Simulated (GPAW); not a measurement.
# Y L₃ ELNES/XANES of YSi2 (P6/mmm) from DFT, part 2 of 3

Aim: the near-edge shape at the Y L₃ edge of YSi2 (P6/mmm), and what the core hole does to it.

GPAW 26.7.0; X-ray absorption from dipole matrix elements to empty bands, plane-wave PAW LDA.

So far. Step 2 (The field without a hole): The mesh shows no gap, so the system is treated as a metal and the core electron is put at the Fermi level (neutral cell). Step 3 (Spectrum without a core hole, Y atom 1): Main maxima below 30 eV (height): 4.0 eV (2.46) and 18.2 eV (0.70). At an L edge the dipole rule selects empty d (and weakly s) states on the absorber, and the strong line at the onset measures the empty part of its d band.

**5. Spectrum with XCH, Y atom 1**

The holes are 5.7 Å apart. In GPAW the data set carries the hole's charge, so charge=0 means a charged cell and charge=-1 a neutral one. The excited electron is kept in the cell, where it fills the lowest empty states and screens the hole. After the field has converged, empty bands are computed with the density fixed and the dipole matrix elements are summed.

xas.py reads:

```python
import numpy as np
from ase import Atoms
from ase.parallel import parprint, paropen
from gpaw import GPAW, PW, FermiDirac, Mixer, MixerDif, setup_paths
from gpaw.test import gen
setup_paths.insert(0, '.')
gen('Y', name='fch2p', xcname='LDA', corehole=(2, 1, 1), write_xml=True)
from gpaw.mpi import world
world.barrier()

atoms = Atoms('Y3Si6',
    cell=[[-3.85, 0, -4.14],
     [1.925, 3.3341978, -4.14],
     [1.925, -3.3341978, -4.14]],
    scaled_positions=[[0, 0, 0],
     [0.33333333, 0.33333333, 0.33333333],
     [0.66666667, 0.66666667, 0.66666667],
     [0.5, 0.16666667, 0.83333333],
     [0.83333333, 0.5, 0.16666667],
     [0.16666667, 0.83333333, 0.5],
     [0.83333333, 0.16666667, 0.5],
     [0.16666667, 0.5, 0.83333333],
     [0.5, 0.83333333, 0.16666667]],
    pbc=True)
atoms.calc = calc = GPAW(legacy_gpaw=True, mode=PW(430, force_complex_dtype=True), xc='LDA', setups={0: 'fch2p'},
    kpts={'size': (5, 5, 5), 'gamma': True}, occupations=FermiDirac(0.1),
    charge=-1, mixer=Mixer(0.1, 5, 50), maxiter=150,
    convergence={'density': 0.0001, 'eigenstates': 1e-6}, txt='scf.txt')
energy = atoms.get_potential_energy() + calc.get_reference_energy()
ef = calc.get_fermi_level()
out = dict(energy=energy, fermi=ef, forces=atoms.get_forces().tolist())
parprint(f'all-electron energy {energy:.4f} eV, Fermi level {ef:.4f} eV')
ev = np.array([[calc.get_eigenvalues(k, s) for k in range(len(calc.get_ibz_k_points()))] for s in range(calc.get_number_of_spins())])
out['homo'], out['lumo'], out['counts'] = ev[ev < ef].max(), ev[ev > ef].min(), sorted(set((ev < ef).sum((0, 2)).tolist()))
out['filled'] = (ev[:, 0] < ef).sum(1).tolist()

from ase.units import Ha
from gpaw.xas import dipole_matrix_elements
nb = int(calc.get_number_of_electrons() / 2) + 113
top, nb = nb, nb + 8 + nb // 12
nscf = calc.fixed_density(kpts={'size': (5, 5, 5), 'gamma': True}, nbands=nb,
    convergence={'bands': top, 'eigenstates': 5e-3}, maxiter=60, txt='nscf.txt')
cell = atoms.cell.array
ops = [cell.T @ U.T @ np.linalg.inv(cell.T) for U in nscf.wfs.kd.symmetry.op_scc]
E = np.arange(-6, 34, 0.1)
fwhm = np.interp(E, [4, 25], [1.5, 3.5])
Y, X, zero, highest = 0, 0, 1e9, 1e9
for spin in range(nscf.get_number_of_spins()):
    wfs = nscf.wfs
    mine = wfs.bd.get_slice()  # this rank's bands
    A = dipole_matrix_elements(wfs.setups[0])
    eps = np.zeros((wfs.kd.nibzkpts, nb))
    d = np.zeros((3, A.shape[1], wfs.kd.nibzkpts, nb), complex)
    for kpt in wfs.kpt_u:
        if kpt.s == spin and 0 in kpt.P_ani:
            eps[kpt.k, mine] = kpt.eps_n * Ha
            d[:, :, kpt.k, mine] = (kpt.weight * wfs.nspins / 2) ** 0.5 * np.inner(A, kpt.P_ani[0])
    world.sum(eps)
    world.sum(d)
    T = np.einsum('amkn,bmkn->abkn', d, d.conj()).real
    T = sum(np.einsum('ai,ijkn,bj->abkn', R, T, R) for R in ops) / len(ops)
    empty = eps > ef
    zero, highest = min(zero, eps[empty].min()), min(highest, eps[:, top - 1].min())
    lines = [(eps, T, empty)] if spin == 0 else lines + [(eps, T, empty)]
for eps, T, empty in lines:
    f = np.einsum('aakn->akn', T).reshape(3, -1)
    x = eps.ravel() - zero
    w = np.interp(x, E, fwhm) / 2.35482
    g = np.exp(-0.5 * ((E[:, None] - x) / w) ** 2) / (w * (2 * np.pi) ** 0.5)
    Y = Y + (f * empty.ravel()) @ g.T
    X = X + (f * ~empty.ravel()) @ g.T
out.update(E=E.round(2).tolist(), xas=Y.tolist(), xes=X.tolist(), zero=zero, valid=highest - zero, nk=len(eps), nb=nb)
for i in range(0, len(E), 10):
    parprint(f'{E[i]:7.2f}', *(f'{v:10.3e}' for v in Y[:, i]))
import json
with paropen('out.json', 'w') as f:
    json.dump(out, f)
```

On the command line:

```bash
$ OMP_NUM_THREADS=1 mpirun -n 4 gpaw python xas.py
```

Numbers of over 12 decimals in the logs are rounded to 6 here.

Output:

```text
Input parameters:
  charge: -1
  convergence: {density: 0.0001,
                eigenstates: 1e-06}
  kpts: {gamma: True,
         size: (5, 5, 5)}
  maxiter: 150
  mixer: {backend: pulay,
          beta: 0.1,
          method: separate,
          nmaxold: 5,
          weight: 50}
  mode: {ecut: 430.0,
         force_complex_dtype: True,
         name: pw}
  occupations: {fixmagmom: False,
                name: fermi-dirac,
                width: 0.1}
  setups: {0: fch2p}

Initialize ...

[... PAW data sets ...]

Reference energy: -321010.650201  # eV

Spin-paired calculation

[... convergence settings ...]
Symmetries present (total): 4
  [... symmetry matrices ...]

125 k-points: 5 x 5 x 5 Monkhorst-Pack grid
39 k-points in the irreducible part of the Brillouin zone
       k-points in crystal coordinates                weights
   0:     0.00000000    0.00000000    0.00000000          1/125
   1:     0.00000000    0.20000000   -0.20000000          2/125
   2:     0.00000000    0.20000000    0.00000000          4/125
   3:     0.00000000    0.20000000    0.20000000          2/125
   4:     0.00000000    0.40000000   -0.40000000          2/125
   5:     0.00000000    0.40000000   -0.20000000          4/125
   6:     0.00000000    0.40000000    0.00000000          4/125
   7:     0.00000000    0.40000000    0.20000000          4/125
   8:     0.00000000    0.40000000    0.40000000          2/125
   9:     0.20000000   -0.40000000   -0.40000000          2/125
          ...
  38:     0.40000000    0.40000000    0.40000000          2/125

Wave functions: Plane wave expansion
  Cutoff energy: 430.000 eV
  Number of coefficients (min, max): 3205, 3271
  Pulay-stress correction: 0.000000 eV/Ang^3 (de/decut=0.000000)
  Using FFTW library
  Wavefunction extrapolation:
    Improved wavefunction reuse through dual PAW basis

Occupation numbers: Fermi-Dirac:
  width: 0.1000  # eV

Eigensolver
   Davidson(niter=2)

Densities:
  Coarse grid: 28*28*28 grid
  Fine grid: 56*56*56 grid
  Total Charge: 0.000000

Density mixing:
  Method: separate
  Backend: pulay
  Linear mixing parameter: 0.1
  old densities: 5
  Width of damping distribution: 1.1
  Damping of long wavelength oscillations: 50

[... Hamiltonian set-up ...]
Number of atoms: 9
Number of atomic orbitals: 63
Number of bands in calculation: 39
Number of valence electrons: 58
Bands to converge: occupied

... initialized

Initializing position-dependent things.

Density initialized from atomic densities
Creating initial wave functions:
  39 bands from LCAO basis set

             Y

             Y
              Si
         Si       Si
        Si       Si
            Si
             Y

Atomic positions and initial magnetic moments

Positions:
   0 Y      0.000000    0.000000    0.000000    ( 0.0000,  0.0000,  0.0000)
   1 Y      0.000000   -0.000000   -4.140000    ( 0.0000,  0.0000,  0.0000)
   2 Y      0.000000   -0.000000   -8.280000    ( 0.0000,  0.0000,  0.0000)
   3 Si     0.000000   -2.222799   -6.210000    ( 0.0000,  0.0000,  0.0000)
   4 Si    -1.925000    1.111399   -6.210000    ( 0.0000,  0.0000,  0.0000)
   5 Si     1.925000    1.111399   -6.210000    ( 0.0000,  0.0000,  0.0000)
   6 Si    -1.925000   -1.111399   -6.210000    ( 0.0000,  0.0000,  0.0000)
   7 Si     1.925000   -1.111399   -6.210000    ( 0.0000,  0.0000,  0.0000)
   8 Si    -0.000000    2.222799   -6.210000    ( 0.0000,  0.0000,  0.0000)

Unit cell:
           periodic     x           y           z      points  spacing
  1. axis:    yes   -3.850000    0.000000   -4.140000    28     0.1870
  2. axis:    yes    1.925000    3.334198   -4.140000    28     0.1870
  3. axis:    yes    1.925000   -3.334198   -4.140000    28     0.1870

  Lengths:   5.653503   5.653503   5.653503
  Angles:   72.279648  72.279649  72.279649

Effective grid spacing dv^(1/3) = 0.1937

iter:   1   -69.552365
iter:   2   -67.181478   -0.66  -0.98
iter:   3   -66.767651   -1.28  -1.22
iter:   4   -66.542577   -1.08  -1.32
iter:   5   -66.695512   -1.64  -1.52
iter:   6   -66.625113   -2.15  -1.71
iter:   7   -66.604820   -2.73  -2.29
iter:   8   -66.603502c  -2.58  -2.43
iter:   9   -66.598014c  -3.41  -2.47
iter:  10   -66.597875c  -4.66  -3.03
iter:  11   -66.597855c  -4.59  -3.12
iter:  12   -66.597730c  -4.78  -3.32
iter:  13   -66.597783c  -5.72  -3.50
iter:  14   -66.597763c  -6.50c -3.85
iter:  15   -66.597756c  -6.72c -4.08c

Converged after 15 iterations.

Dipole moment: (0.000000, 0.000000, 0.000000) |e|*Ang

Energy contributions relative to reference atoms: (reference = -321010.650201)

Kinetic:        +72.678461
Potential:      -54.575972
External:        +0.000000
XC:             -83.884479
Entropy (-ST):   -0.139866
Local:           -0.745833
SIC:             +0.000000
--------------------------
Free energy:    -66.667689
Extrapolated:   -66.597756

Showing only first 2 kpts
 Kpt  Band  Eigenvalues  Occupancy
  0    27      9.29363    1.26767
  0    28     10.47195    0.00003
  0    29     10.47195    0.00003
  0    30     10.68493    0.00000

  1    27      9.27472    1.35306
  1    28      9.29443    1.26396
  1    29      9.42502    0.63506
[...]
Fermi level: 9.34850

No gap
No difference between direct/indirect transitions

Forces in eV/Ang:
  0 Y     0.00000    0.00000    0.00000
  1 Y     0.00001    0.00000   -0.16074
  2 Y    -0.00001    0.00000    0.16074
  3 Si    0.00000   -0.10720    0.00000
  4 Si   -0.09285    0.05360   -0.00001
  5 Si    0.09285    0.05360    0.00001
  6 Si   -0.09285   -0.05360   -0.00001
  7 Si    0.09285   -0.05360    0.00001
  8 Si    0.00000    0.10720    0.00000
Scalar-relativistic atomic LDA calculation for Y (Yttrium, Z=39)
Core hole in 2p state (2p occupation: 5.0)
750 radial gridpoints.
|------------------------------------------------|
|------------------------------------------------|
[... the atom generator's iteration count ...]

Energy contributions:
-------------------------
Kinetic:    +3390.169410
XC:          -101.586326
Potential:  -6591.707672
-------------------------
Total:      -3303.124588

state      eigenvalue         ekin         rmax
-----------------------------------------------
1s^2.0 :  -624.020649   785.933785        0.025
2s^2.0 :   -88.104979   159.718374        0.140
2p^5.0 :   -79.278025   154.656858        0.112
3s^2.0 :   -14.821145    41.563665        0.416
3p^6.0 :   -11.851076    38.628153        0.408
3d^10.0:    -6.902769    34.281661        0.347
4s^2.0 :    -2.317952     8.978980        1.088
4p^6.0 :    -1.537864     7.230238        1.182
4d^1.0 :    -0.465087     3.600285        1.531
5s^2.0 :    -0.408502     1.464135        2.930
5p^0.0 :    -0.262947     1.007025        3.543
-----------------------------------------------
(units: Bohr and Hartree)

Generating PAW setup
Kinetic energy of the core from tauc = 3378.447297
Cutoffs:
rc(s)=2.510
rc(p)=2.490
rc(d)=2.430
rc(vbar)=2.450
rc(comp)=2.410
rc(nct)=2.510

Kinetic energy of the core states: 3322.301470
Charge: 1.0
Core electrons: 27.0
Valence electrons: 11.0
Pseudo-core charge: 0.001449
Shape function alpha=1.722
Pseudo-electron charge 6.524097
state    eigenvalue         norm
--------------------------------
4s(2) :    -2.317952     0.579399
5s(2) :    -0.408502     0.963008
4p(6) :    -1.537864     0.451215
5p(0) :    -0.262947     0.957472
4d(1) :    -0.465087     0.730544
*d    :     0.534913
--------------------------------

Diagonalizing with gridspacing h=0.050

state   all-electron     PAW
-------------------------------
4s:      -2.317952    -2.318410
4p:      -1.537864    -1.538528
4d:      -0.465087    -0.465594
*f:                   -0.036509
-------------------------------
all-electron energy -321077.2480 eV, Fermi level 9.3485 eV
[...]
31.00  1.674e-05  1.674e-05  1.666e-05
  32.00  1.557e-05  1.556e-05  1.571e-05
  33.00  1.398e-05  1.398e-05  1.396e-05
```

Elapsed: 80 s, on 4 MPI ranks of Intel Xeon Platinum 8488C (Sapphire Rapids), shared host; peak memory 0.41 GiB; 5.3 min of CPU time.

The Y L₃ spectrum, Y atom 1, excited-electron core hole (neutral cell) (energy from the lowest empty level; intensity scaled to a mean of 1 over the first 20 eV; polarised curves are means over the symmetry-equivalent atoms):

```
E (eV)  isotropic  ε ⊥ c  ε ∥ c
  -2.0       0.00   0.00   0.00
  -1.4       0.02   0.02   0.02
  -0.8       0.16   0.17   0.14
  -0.2       0.68   0.71   0.64
   0.4       1.70   1.72   1.65
   1.0       2.77   2.79   2.74
   1.6       3.17   3.20   3.10
   2.2       2.89   2.95   2.76
   2.8       2.48   2.52   2.38
   3.4       2.02   2.03   2.02
   4.0       1.50   1.47   1.57
   4.6       1.15   1.11   1.23
   5.2       1.03   0.99   1.12
   5.8       1.00   0.96   1.09
   6.4       0.96   0.93   1.00
   7.0       0.87   0.87   0.88
   7.6       0.77   0.77   0.76
   8.2       0.66   0.66   0.66
   8.8       0.58   0.58   0.58
   9.4       0.53   0.52   0.54
  10.0       0.49   0.48   0.52
  10.6       0.48   0.48   0.50
  11.2       0.50   0.50   0.49
  11.8       0.53   0.55   0.49
  12.4       0.55   0.58   0.50
  13.0       0.55   0.57   0.51
  13.6       0.52   0.53   0.50
  14.2       0.49   0.49   0.49
  14.8       0.47   0.46   0.48
  15.4       0.48   0.48   0.48
  16.0       0.52   0.53   0.50
  16.6       0.57   0.59   0.54
  17.2       0.61   0.63   0.57
  17.8       0.61   0.63   0.58
  18.4       0.58   0.59   0.57
  19.0       0.53   0.53   0.53
  19.6       0.48   0.47   0.48
  20.2       0.43   0.43   0.44
  20.8       0.40   0.39   0.41
  21.4       0.38   0.37   0.39
  22.0       0.37   0.36   0.38
  22.6       0.38   0.37   0.39
  23.2       0.39   0.39   0.40
  23.8       0.42   0.42   0.43
  24.4       0.46   0.46   0.47
  25.0       0.52   0.51   0.53
  25.6       0.59   0.58   0.61
  26.2       0.67   0.66   0.71
  26.8       0.75   0.73   0.80
  27.4       0.82   0.79   0.86
  28.0       0.85   0.83   0.89
  28.6       0.86   0.85   0.89
  29.2       0.86   0.85   0.86
  29.8       0.84   0.84   0.83
  30.4       0.81   0.82   0.81
  31.0       0.79   0.79   0.79
```

Main maxima below 30 eV (height): 1.6 eV (3.17), 12.6 eV (0.55), 17.6 eV (0.62) and 28.6 eV (0.86). 

**6. Spectrum with FCH, Y atom 1**

The holes are 5.7 Å apart. In GPAW the data set carries the hole's charge, so charge=0 means a charged cell and charge=-1 a neutral one. The excited electron is left out and a uniform background balances the charge. After the field has converged, empty bands are computed with the density fixed and the dipole matrix elements are summed.

Changed against the first core-hole run: core hole to FCH.

Changes to xas.py since step 5:

```diff
@@ -26,3 +26,3 @@
     kpts={'size': (5, 5, 5), 'gamma': True}, occupations=FermiDirac(0.1),
-    charge=-1, mixer=Mixer(0.1, 5, 50), maxiter=150,
+    charge=0, mixer=Mixer(0.1, 5, 50), maxiter=150,
     convergence={'density': 0.0001, 'eigenstates': 1e-6}, txt='scf.txt')
```

Output:

```text
Input parameters:
  convergence: {density: 0.0001,
                eigenstates: 1e-06}
  kpts: {gamma: True,
         size: (5, 5, 5)}
  maxiter: 150
  mixer: {backend: pulay,
          beta: 0.1,
          method: separate,
          nmaxold: 5,
          weight: 50}
  mode: {ecut: 430.0,
         force_complex_dtype: True,
         name: pw}
  occupations: {fixmagmom: False,
                name: fermi-dirac,
[...]
*d    :     0.534913
--------------------------------

Diagonalizing with gridspacing h=0.050

state   all-electron     PAW
-------------------------------
4s:      -2.317952    -2.318410
4p:      -1.537864    -1.538528
4d:      -0.465087    -0.465594
*f:                   -0.036509
-------------------------------
all-electron energy -321086.5005 eV, Fermi level 9.1682 eV
[...]
32.00  1.581e-05  1.581e-05  1.589e-05
  33.00  1.431e-05  1.431e-05  1.432e-05
[key lines of the parts left out:]
Converged after 15 iterations.
Dipole moment: (0.000000, 0.000000, 0.000000) |e|*Ang
Free energy:    -75.924878
Fermi level: 9.16822
```

Run time: 79 s. Hardware: 4 MPI ranks; peak memory 0.41 GiB.

```
E (eV)  first run  this run
  -2.0       0.00      0.00
  -1.0       0.09      0.08
   0.0       0.98      0.87
   1.0       2.77      2.58
   2.0       3.02      3.13
   3.0       2.34      2.42
   4.0       1.50      1.63
   5.0       1.05      1.06
   6.0       0.99      0.98
   7.0       0.87      0.88
   8.0       0.69      0.71
   9.0       0.56      0.56
  10.0       0.49      0.49
  11.0       0.49      0.47
  12.0       0.54      0.51
  13.0       0.55      0.54
  14.0       0.50      0.50
  15.0       0.47      0.46
  16.0       0.52      0.49
  17.0       0.60      0.57
  18.0       0.61      0.60
  19.0       0.53      0.54
  20.0       0.44      0.46
  21.0       0.39      0.39
  22.0       0.37      0.37
  23.0       0.39      0.37
  24.0       0.43      0.41
  25.0       0.52      0.49
  26.0       0.65      0.61
  27.0       0.78      0.74
  28.0       0.85      0.83
  29.0       0.86      0.85
  30.0       0.83      0.82
  31.0       0.79      0.79
```

The scaled spectrum changes by 5 % r.m.s. The highest intensity below 24 eV goes from 1.6 eV (3.17) to 1.8 eV (3.20).

The photon energy of the zero moves by -0.08 eV.

[end of part 2 of 3]

[Banner, clock and machine lines of the logs are left out without a mark of their own.]

[Logs are printed without paths, hosts, clocks, repeated set-up lines and the standing remarks that a program may print on its own settings, such as how far it seeks lower states.]

[Hosts, paths, dates, database ids (printed as entryN), source tags and the programs' standing remarks are cut or masked in the printed files.]

[Lists of maxima count a maximum above −3 eV only where it reaches 4 % of the highest in the window and stands out from its surroundings by 2 % of it (1.5 % where it reaches 55 %); shoulders and weaker maxima are passed over, and of the rest the first, up to two pre-edge ones and the few strongest are named.]
